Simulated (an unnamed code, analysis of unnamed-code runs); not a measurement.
# SrCrF4 (I4/mcm): a line between two Cr sites for an added electron

Aim: the energy barrier that a trapped electron meets when it moves from one Cr atom to another one nearby in SrCrF4 (I4/mcm). The model is a cell of 48 host atoms.

Method: plane-wave PAW DFT, PBEsol+U; relaxation of all atoms of a supercell at fixed charge in a uniform background; PAW set soft_1, in the unnamed code.

**1. Starting point**

The cell holds 48 atoms: 8 Sr, 8 Cr and 32 F. Cell: a = 8.014 Å, b = 8.014 Å, c = 10.882 Å, α = 90.0°, β = 90.0°, γ = 90.0°. It derives from SrCrF4 (space group I4/mcm). Nearest the centre at fractional (0.750, 0.750, 0.250): F20 at 1.96 Å, F48 at 1.96 Å, F36 at 1.96 Å, F32 at 1.96 Å, Cr16 at 2.72 Å, Cr12 at 2.72 Å, Sr3 at 2.83 Å, Sr8 at 2.83 Å.

Hubbard terms: Cr d 4.5 eV. They were chosen, not fitted, to curb self-interaction in the shells named, the trial site's among them. The two sites are Cr12 and Cr16. The cell's shortest repeat is 8.0 Å. The host's moments were started ferromagnetic, high spin; both sites carry the same spin direction.

**2. The cell without the carrier**

The neutral cell is relaxed first, from small random displacements, so that bond lengths and moments with the carrier can be set beside those of a relaxed cell without it.

neutral.relax/input.yaml

```yaml
crystal:
  lattice:
    - [5.66676904, 5.66676904, 0.0]
    - [-5.66676904, 5.66676904, 0.0]
    - [0.0, 0.0, 10.88164054]
  atoms:
    - { symbol: Sr, position: [0.0, 0.0, 0.75] }
    - { symbol: Sr, position: [0.0, 0.5, 0.25] }
    - { symbol: Sr, position: [0.5, 0.0, 0.25] }
    - { symbol: Sr, position: [0.5, 0.5, 0.75] }
    - { symbol: Sr, position: [0.0, 0.0, 0.25] }
    - { symbol: Sr, position: [0.0, 0.5, 0.75] }
    - { symbol: Sr, position: [0.5, 0.0, 0.75] }
    - { symbol: Sr, position: [0.5, 0.5, 0.25] }
    - { symbol: Cr, position: [0.25, 0.25, 0.5], spin: 4.0 }
    - { symbol: Cr, position: [0.25, 0.75, 0.0], spin: 4.0 }
    - { symbol: Cr, position: [0.75, 0.25, 0.0], spin: 4.0 }
    - { symbol: Cr, position: [0.75, 0.75, 0.5], spin: 4.0 }
    - { symbol: Cr, position: [0.25, 0.25, 0.0], spin: 4.0 }
    - { symbol: Cr, position: [0.25, 0.75, 0.5], spin: 4.0 }
    - { symbol: Cr, position: [0.75, 0.25, 0.5], spin: 4.0 }
    - { symbol: Cr, position: [0.75, 0.75, 0.0], spin: 4.0 }
    - { symbol: F, position: [0.071581, 0.25, 0.126289] }
    - { symbol: F, position: [0.071581, 0.75, 0.626289] }
    - { symbol: F, position: [0.571581, 0.25, 0.626289] }
    - { symbol: F, position: [0.571581, 0.75, 0.126289] }
    - { symbol: F, position: [0.071581, 0.25, 0.873711] }
    - { symbol: F, position: [0.071581, 0.75, 0.373711] }
    - { symbol: F, position: [0.571581, 0.25, 0.373711] }
    - { symbol: F, position: [0.571581, 0.75, 0.873711] }
    - { symbol: F, position: [0.428419, 0.25, 0.873711] }
    - { symbol: F, position: [0.428419, 0.75, 0.373711] }
    - { symbol: F, position: [0.928419, 0.25, 0.373711] }
    - { symbol: F, position: [0.928419, 0.75, 0.873711] }
    - { symbol: F, position: [0.25, 0.428419, 0.373711] }
    - { symbol: F, position: [0.25, 0.928419, 0.873711] }
    - { symbol: F, position: [0.75, 0.428419, 0.873711] }
    - { symbol: F, position: [0.75, 0.928419, 0.373711] }
    - { symbol: F, position: [0.428419, 0.25, 0.126289] }
    - { symbol: F, position: [0.428419, 0.75, 0.626289] }
    - { symbol: F, position: [0.928419, 0.25, 0.626289] }
    - { symbol: F, position: [0.928419, 0.75, 0.126289] }
    - { symbol: F, position: [0.25, 0.428419, 0.626289] }
    - { symbol: F, position: [0.25, 0.928419, 0.126289] }
    - { symbol: F, position: [0.75, 0.428419, 0.126289] }
    - { symbol: F, position: [0.75, 0.928419, 0.626289] }
    - { symbol: F, position: [0.25, 0.071581, 0.626289] }
    - { symbol: F, position: [0.25, 0.571581, 0.126289] }
    - { symbol: F, position: [0.75, 0.071581, 0.126289] }
    - { symbol: F, position: [0.75, 0.571581, 0.626289] }
    - { symbol: F, position: [0.25, 0.071581, 0.373711] }
    - { symbol: F, position: [0.25, 0.571581, 0.873711] }
    - { symbol: F, position: [0.75, 0.071581, 0.873711] }
    - { symbol: F, position: [0.75, 0.571581, 0.373711] }
basis:
  ecutwfc: 420
  xc_grid: 2
hamiltonian:
  xc: pbesol
  hubbard:
    sites: [{ species: Cr, l: d, u_eff: 4.5 }]
    projectors: ortho-atomic
  pseudopotentials: { kind: paw, paw: { folder: soft_1 }, xc_functional: pbe }
kpoints:
  mp_grid: { grid: [1, 1, 1] }
magnetization:
  spin_polarized: true
  initial_magnetization: 32
  spin_locking: { lock_magnetization: hard }
scf:
  occupations: { method: fermi_dirac, width: 0.01 }
  max_iter: 120
  lower_state_search: "off"
output:
  forces: true
relax:
  f_tol: 0.02
  max_steps: 70
  random_displacement: { amplitude: 0.04, seed: 49 }
checkpoint:
  write: "../neutral.relax.run"
  compress: false
  write_wavefunctions: true
  write_every: 100000
```

On the command line:

```bash
$ dft run input.yaml --threads 4 --pin off --max-ram 9420MiB --backend cpu --events-out ev --progress --plain --runs-dir out
```

Numbers of over 12 decimals in the logs are rounded to 6 here.

The log of the run:

```text
[... repeated set-up lines and file paths are left out, and long positions are rounded to six places ...]
Engine: dft, aarch64-unknown-linux-gnu
Pseudopotentials: kind: paw
Pseudopotential: Sr, paw, valence charge 10, recommended cutoff 420 eV (normal), soft_1/Sr.paw
Pseudopotential: Cr, paw, valence charge 14, recommended cutoff 420 eV (normal), soft_1/Cr.paw
Pseudopotential: F, paw, valence charge 7, recommended cutoff 420 eV (normal), soft_1/F.paw
Functional definition: PBEsol
  exchange = pbesol_x
  correlation = pbesol_c
Crystal: 48 atoms, lattice volume = 698.868 Å³
Basis set: ecut = 420 eV, 13653 PW (Γ), exchange–correlation on 108×108×150 points (8 copies of the dense FFT grid, shifted against one another)
Bands: 272, of which v1, the nominal top of the filled ones, is band 208 counted from 1 (207 counted from 0)
Symmetry: 1 space group operations
k-points: 1
Non-local potential: Sr, projectors of the file, l = 0: 3, l = 1: 2, l = 2: 2
Non-local potential: Cr, projectors of the file, l = 0: 3, l = 1: 2, l = 2: 3, l = 3: 1
Non-local potential: F, projectors of the file, l = 0: 2, l = 1: 2, l = 2: 1
PAW form: soft (Blöchl's): semilocal exchange-correlation on the pseudo side does not see the compensation charge
PAW frozen core: Sr, regenerated for the run's functional, and the local potential with it (the file was generated under x = pbe(κ = 0.804, μ = 0.219515), c = pbe(β = 0.066725))
PAW frozen core: Cr, regenerated for the run's functional, and the local potential with it (the file was generated under x = pbe(κ = 0.804, μ = 0.219515), c = pbe(β = 0.066725))
[...]
[... 3 atoms left out ...]
  atom  16  Cr     0.00508812    -0.00067114    -0.01638355
  [... 3 atoms left out ...]
  atom  20  F     -0.00205326    -0.00080950     0.00097935
  [... 11 atoms left out ...]
  atom  32  F      0.00493009    -0.00509143     0.00165252
  [... 3 atoms left out ...]
  atom  36  F     -0.00426634     0.00079869     0.00105623
  [... 11 atoms left out ...]
  atom  48  F     -0.00527917     0.00169387    -0.00641008
  max |Σ_I F_I| component: 3.56e-5 eV/Å
--- Band table (eV) ---
  k-point 0 ↑: bands = ["-65.3940", "-65.3928", "-65.3923", "-65.3915", [... 264 left out ...] "14.5576", "14.5591", "14.5703", "14.5716"]
  k-point 0 ↓: bands = ["-61.6219", "-61.6206", "-61.6201", "-61.6195", [... 264 left out ...] "14.6716", "14.7133", "14.7146", "14.7632"]
Occupation matrices written to <dir>
--- Relaxed structure (4 steps of the walk, 4 accepted, 0 SCFs on fresh bases) ---
  F+E_penalty+E_count = -80393.06299215 eV   max|allowed force component| = 1.638e-2 eV/Å
  atoms:
    - { symbol: Sr, position: [0.000798, 0.000320, 0.749779] }
    - { symbol: Sr, position: [0.000383, 0.500067, 0.249838] }
    - { symbol: Sr, position: [0.500524, -3.922765136604722e-5, 0.250018] }
    [... 1 atom left out ...]
    - { symbol: Sr, position: [0.000601, -0.000206, 0.249846] }
    [... 2 atoms left out ...]
    - { symbol: Sr, position: [0.500575, 0.499970, 0.249933] }
    [... 3 atoms left out ...]
    - { symbol: Cr, position: [0.750846, 0.750362, 0.500037] }
    [... 3 atoms left out ...]
    - { symbol: Cr, position: [0.750693, 0.750626, -7.817550720609732e-5] }
    [... 3 atoms left out ...]
    - { symbol: F, position: [0.571479, 0.749800, 0.125996] }
    [... 11 atoms left out ...]
    - { symbol: F, position: [0.750668, 0.929521, 0.373845] }
    [... 3 atoms left out ...]
    - { symbol: F, position: [0.929864, 0.749720, 0.126023] }
    [... 11 atoms left out ...]
    - { symbol: F, position: [0.750667, 0.570793, 0.374169] }
[key lines of the parts left out:]
SCF converged after 6 iterations
Magnetization: 32.0000 μB (224.0000 up, 192.0000 down)
Free energy (F): -80393.062992 eV
Fermi energy:    7.362845 (↑ 7.415878, ↓ 6.189042) eV
```

Elapsed: 34 s, on 4 threads of Arm Neoverse V2, shared host; peak memory 1.3 GiB.

The largest displacement from an ideal site is 0.017 Å.

**3. The electron on the first site**

The nearest neighbour or neighbours of the site start displaced and the site's starting moment is changed by the carrier's spin, since a carrier doesn't trap itself in the undistorted lattice.

A.relax/input.yaml

```yaml
crystal:
  lattice:
    - [5.66676904, 5.66676904, 0.0]
    - [-5.66676904, 5.66676904, 0.0]
    - [0.0, 0.0, 10.88164054]
  atoms:
    - { symbol: Sr, position: [0.000798, 0.00032, 0.749779] }
    - { symbol: Sr, position: [0.000383, 0.500067, 0.249838] }
    - { symbol: Sr, position: [0.500524, -3.9e-05, 0.250018] }
    - { symbol: Sr, position: [0.500683, 0.500178, 0.750029] }
    - { symbol: Sr, position: [0.000601, -0.000206, 0.249846] }
    - { symbol: Sr, position: [0.000334, 0.500365, 0.750136] }
    - { symbol: Sr, position: [0.500283, 0.000498, 0.74987] }
    - { symbol: Sr, position: [0.500575, 0.49997, 0.249933] }
    - { symbol: Cr, position: [0.249901, 0.250454, 0.499878], spin: 4.0 }
    - { symbol: Cr, position: [0.250911, 0.749921, 1.4e-05], spin: 4.0 }
    - { symbol: Cr, position: [0.750166, 0.249595, -2.3e-05], spin: 4.0 }
    - { symbol: Cr, position: [0.750846, 0.750362, 0.500037], spin: 5.0 }
    - { symbol: Cr, position: [0.250555, 0.250239, 1.0e-06], spin: 4.0 }
    - { symbol: Cr, position: [0.250588, 0.749815, 0.500016], spin: 4.0 }
    - { symbol: Cr, position: [0.750439, 0.250206, 0.49981], spin: 4.0 }
    - { symbol: Cr, position: [0.750693, 0.750626, -7.8e-05], spin: 4.0 }
    - { symbol: F, position: [0.071383, 0.249762, 0.126029] }
    - { symbol: F, position: [0.071064, 0.750103, 0.625908] }
    - { symbol: F, position: [0.571359, 0.250263, 0.626016] }
    - { symbol: F, position: [0.571479, 0.7498, 0.125996] }
    - { symbol: F, position: [0.071768, 0.250323, 0.873571] }
    - { symbol: F, position: [0.07141, 0.749977, 0.373961] }
    - { symbol: F, position: [0.571298, 0.25024, 0.37366] }
    - { symbol: F, position: [0.571887, 0.750457, 0.873529] }
    - { symbol: F, position: [0.429968, 0.250491, 0.874037] }
    - { symbol: F, position: [0.42992, 0.749987, 0.374025] }
    - { symbol: F, position: [0.929526, 0.250241, 0.373643] }
    - { symbol: F, position: [0.930032, 0.750683, 0.873851] }
    - { symbol: F, position: [0.250329, 0.429989, 0.374088] }
    - { symbol: F, position: [0.250686, 0.929619, 0.874264] }
    - { symbol: F, position: [0.750491, 0.429188, 0.874134] }
    - { symbol: F, position: [0.750668, 0.940286, 0.366126] }
    - { symbol: F, position: [0.429842, 0.249699, 0.126027] }
    - { symbol: F, position: [0.429444, 0.750392, 0.626432] }
    - { symbol: F, position: [0.929594, 0.250424, 0.625962] }
    - { symbol: F, position: [0.929864, 0.74972, 0.126023] }
    - { symbol: F, position: [0.250319, 0.429114, 0.626441] }
    - { symbol: F, position: [0.250788, 0.928383, 0.126583] }
    - { symbol: F, position: [0.75049, 0.428353, 0.126337] }
    - { symbol: F, position: [0.750582, 0.940466, 0.633809] }
    - { symbol: F, position: [0.250253, 0.071028, 0.625762] }
    - { symbol: F, position: [0.250685, 0.570164, 0.125629] }
    - { symbol: F, position: [0.750466, 0.069801, 0.125636] }
    - { symbol: F, position: [0.750485, 0.560675, 0.634034] }
    - { symbol: F, position: [0.250197, 0.071617, 0.373546] }
    - { symbol: F, position: [0.250508, 0.571569, 0.873354] }
    - { symbol: F, position: [0.750421, 0.071035, 0.873451] }
    - { symbol: F, position: [0.750667, 0.560029, 0.366449] }
total_charge: -1
basis:
  ecutwfc: 420
  xc_grid: 2
hamiltonian:
  xc: pbesol
  hubbard:
    sites: [{ species: Cr, l: d, u_eff: 4.5 }]
    projectors: ortho-atomic
  pseudopotentials: { kind: paw, paw: { folder: soft_1 }, xc_functional: pbe }
kpoints:
  mp_grid: { grid: [1, 1, 1] }
magnetization:
  spin_polarized: true
  initial_magnetization: 33
  spin_locking: { lock_magnetization: hard }
scf:
  occupations: { method: fermi_dirac, width: 0.01 }
  max_iter: 120
  lower_state_search: "off"
output:
  forces: true
relax:
  f_tol: 0.015
  max_steps: 70
  escape_saddle: false
checkpoint:
  write: "../A.relax.run"
  compress: false
  write_wavefunctions: true
  write_every: 100000
```

The log of the run:

```text
[...]
Crystal: 48 atoms, lattice volume = 698.868 Å³
Basis set: ecut = 420 eV, 13653 PW (Γ), exchange–correlation on 108×108×150 points (8 copies of the dense FFT grid, shifted against one another)
Bands: 273, of which v1, the nominal top of the filled ones, is band 209 counted from 1 (208 counted from 0)
Symmetry: 1 space group operations
[...]
k-points: 1
[...]
Starting moments: Σ|m| = 33 μB on 8 of 48 sites
[...]
SCF iter   1: F=—  HF=-80426.929286 eV  |F-HF|=—  |Δ(HF+E_count)|=         —  Δρ=1.05e-1 (↑1.05e-1 ↓9.00e-2)  dr2=2.24e2  dr2_m=2.51e0  M=33.000 μB ∫|m|=37.852 μB  β_m=0.30  ethr=3.10e-3  ⟨swp⟩=10.5  Hψ=3041  notcnv=0  defer=11
[...]
SCF iter  22: F=-80383.636518 eV  HF=-80383.636519 eV  |F-HF|=6.82e-7  |Δ(HF+E_count)|=   4.90e-7  Δρ=1.04e-5 (↑1.04e-5 ↓1.63e-6)  dr2=1.11e-6  dr2_m=1.57e-7  M=33.000 μB ∫|m|=33.934 μB  ethr=1.35e-9  ⟨swp⟩=2.0  Hψ=1413  notcnv=0
SCF 1 converged in 22 iterations: F = -80383.636518 eV  dr2 = 1.11e-6
[...]
relax step   1: F+E_penalty+E_count = -80383.63651784 eV  Δ(F+E_penalty+E_count) = +0.000e0 eV  max|allowed force component| = 1.488e-1 eV/Å  Δτ_max = 0.0000 Å  (22 SCF iters, dr2 threshold 5.63e-6 eV, accepted)
[...]
relax step   2: F+E_penalty+E_count = -80383.69427450 eV  Δ(F+E_penalty+E_count) = -5.776e-2 eV  max|allowed force component| = 2.204e-1 eV/Å  Δτ_max = 0.0441 Å  (12 SCF iters, dr2 threshold 1.38e-6 eV, accepted)
relax step   3: F+E_penalty+E_count = -80383.74352288 eV  Δ(F+E_penalty+E_count) = -4.925e-2 eV  max|allowed force component| = 1.611e-1 eV/Å  Δτ_max = 0.0426 Å  (10 SCF iters, dr2 threshold 3.04e-6 eV, accepted)
relax step   4: F+E_penalty+E_count = -80383.68332293 eV  Δ(F+E_penalty+E_count) = +6.020e-2 eV  max|allowed force component| = 3.911e-1 eV/Å  Δτ_max = 0.1214 Å  (7 SCF iters, dr2 threshold 1.39e-5 eV, rejected (line search))
relax step   5: F+E_penalty+E_count = -80383.79335027 eV  Δ(F+E_penalty+E_count) = -4.983e-2 eV  max|allowed force component| = 1.211e-1 eV/Å  Δτ_max = 0.0503 Å  (10 SCF iters, accepted)
relax step   6: F+E_penalty+E_count = -80383.79847244 eV  Δ(F+E_penalty+E_count) = -5.122e-3 eV  max|allowed force component| = 9.528e-2 eV/Å  Δτ_max = 0.0146 Å  (5 SCF iters, dr2 threshold 7.84e-6 eV, accepted)
relax step   7: F+E_penalty+E_count = -80383.80513244 eV  Δ(F+E_penalty+E_count) = -6.660e-3 eV  max|allowed force component| = 6.270e-2 eV/Å  Δτ_max = 0.0327 Å  (5 SCF iters, dr2 threshold 5.13e-6 eV, accepted)
relax step   8: F+E_penalty+E_count = -80383.80760967 eV  Δ(F+E_penalty+E_count) = -2.477e-3 eV  max|allowed force component| = 1.868e-2 eV/Å  Δτ_max = 0.0086 Å  (4 SCF iters, dr2 threshold 1.70e-6 eV, accepted)
SCF iter   1: F=—  HF=-80383.807330 eV  |F-HF|=—  |Δ(HF+E_count)|=         —  Δρ=1.91e-4 (↑1.91e-4 ↓1.79e-4)  dr2=3.45e-4  dr2_m=3.26e-5  M=33.000 μB ∫|m|=33.866 μB  β_m=0.30  ethr=7.94e-7  ⟨swp⟩=4.5  Hψ=1232  notcnv=0  defer=84
[...]
SCF iter   5: F=-80383.807923 eV  HF=-80383.807923 eV  |F-HF|=1.16e-8  |Δ(HF+E_count)|=   6.39e-8  Δρ=2.08e-6 (↑2.08e-6 ↓1.22e-6)  dr2=6.22e-8  dr2_m=5.23e-9  M=33.000 μB ∫|m|=33.866 μB  ethr=2.40e-11  ⟨swp⟩=3.0  Hψ=1895  notcnv=0
SCF 9 converged in 5 iterations: F = -80383.807923 eV  dr2 = 6.22e-8
relax step   9: F+E_penalty+E_count = -80383.80792320 eV  Δ(F+E_penalty+E_count) = -3.135e-4 eV  max|allowed force component| = 3.716e-3 eV/Å  Δτ_max = 0.0047 Å  (5 SCF iters, accepted)
NSCF: frozen V_eff on 1 k-points
[...]
SCF converged after 5 iterations
Magnetization: 33.0000 μB (225.0000 up, 192.0000 down)
Absolute magnetization: 33.9103 μB (∫|ρ↑−ρ↓|, with the PAW one-centre terms)
[...]
Per-site moments (μB) at R_I (Å): [(0.00155847, 0.976589), (0.00155776, 0.976500), (0.00154739, 0.976547), [... 45 left out ...]
Free energy (F): -80383.807923 eV
[...]
Internal energy: -80383.807923 eV  (E = F + TS)
E sigma→0 (E₀):  -80383.807923 eV
Fermi energy:    9.026662 (↑ 9.045911, ↓ 6.346709) eV
[...]
--- Forces (eV/Å), atoms counted from 1 ---
  atom   1  Sr    -0.00058173     0.00130245    -0.00159284
  atom   2  Sr     0.00006280    -0.00009528     0.00194390
  atom   3  Sr     0.00020287    -0.00107314     0.00210228
  [... 1 atom left out ...]
  atom   5  Sr     0.00066447    -0.00046141     0.00198814
  [... 2 atoms left out ...]
  atom   8  Sr     0.00030954     0.00010384     0.00160478
  [... 3 atoms left out ...]
  atom  12  Cr     0.00105812    -0.00093664    -0.00124600
  [... 3 atoms left out ...]
  atom  16  Cr    -0.00055633     0.00011997    -0.00008236
  [... 3 atoms left out ...]
  atom  20  F      0.00182145     0.00215358    -0.00048484
  [... 11 atoms left out ...]
  atom  32  F     -0.00073361     0.00084100     0.00371924
  [... 3 atoms left out ...]
  atom  36  F     -0.00196668    -0.00162384    -0.00057249
  [... 11 atoms left out ...]
  atom  48  F      0.00200404    -0.00200741     0.00251873
  max |Σ_I F_I| component: 1.37e-4 eV/Å
--- Band table (eV) ---
[...]
Occupation matrices written to <dir>
--- Relaxed structure (9 steps of the walk, 8 accepted, 0 SCFs on fresh bases) ---
  F+E_penalty+E_count = -80383.80792320 eV   max|allowed force component| = 3.716e-3 eV/Å
  atoms:
    - { symbol: Sr, position: [-0.001085, 0.000727, 0.747966] }
    - { symbol: Sr, position: [-0.001119, 0.499532, 0.251967] }
    - { symbol: Sr, position: [0.502170, 0.000485, 0.251921] }
    [... 1 atom left out ...]
    - { symbol: Sr, position: [-0.001092, 0.000485, 0.251933] }
    [... 2 atoms left out ...]
    - { symbol: Sr, position: [0.502179, 0.499533, 0.251962] }
    [... 3 atoms left out ...]
    - { symbol: Cr, position: [0.750513, 0.750143, 0.500058] }
    [... 3 atoms left out ...]
    - { symbol: Cr, position: [0.750545, 0.750079, -8.677947130482404e-5] }
    [... 3 atoms left out ...]
    - { symbol: F, position: [0.571026, 0.750003, 0.125439] }
    [... 11 atoms left out ...]
    - { symbol: F, position: [0.750530, 0.956353, 0.365141] }
    [... 3 atoms left out ...]
    - { symbol: F, position: [0.929996, 0.750006, 0.125483] }
    [... 11 atoms left out ...]
    - { symbol: F, position: [0.750527, 0.542559, 0.365405] }
```

It took 77 s on 4 threads; peak memory 1.4 GiB; 5 min of CPU time.

The steps of the relaxation:

| step | energy less that of the first step (eV) | largest force component (eV/Å) |
| --- | --- | --- |
| 1 | 0.0000 | 0.1488 |
| 2 | -0.0578 | 0.2204 |
| 3 | -0.1070 | 0.1611 |
| 4 | -0.0468 | 0.3911 |
| 5 | -0.1568 | 0.1211 |
| 6 | -0.1620 | 0.0953 |
| 7 | -0.1686 | 0.0627 |
| 8 | -0.1711 | 0.0187 |
| 9 | -0.1714 | 0.0037 |

Relaxation step 4 was tried and not accepted.

The atoms that moved most (Å):

```csv
atom,dx,dy,dz,length
F48,0.098,-0.100,-0.011,0.140
F40,-0.099,0.099,0.007,0.140
F44,0.099,-0.098,0.005,0.140
F32,-0.092,0.090,-0.011,0.129
F18,0.033,0.035,0.040,0.062
F26,-0.033,-0.033,-0.040,0.062
F27,0.042,0.037,0.026,0.061
F35,0.040,0.040,-0.022,0.061
```

The moves above count from the input, in which the site's nearest neighbours were already displaced; the distances below compare with the cell without the carrier.

Distances from Cr12 without and with the electron:

```
atom  without (Å)  with (Å)
 F44         1.99      2.21
 F48         1.99      2.22
 F40         1.99      2.22
 F32         1.99      2.21
```

The largest changes of the moments are 0.74 μB on Cr12, 0.05 μB on Cr15 and 0.01 μB on F40. The largest part sits on the chosen site.

[end of part 1 of 2]

[Logs are printed without paths, hosts, clocks, repeated set-up lines and the standing remarks that a program may print on its own settings, such as how far it seeks lower states.]

[Hosts, paths, dates, database ids (printed as entryN), source tags and the programs' standing remarks are cut or masked in the printed files.]
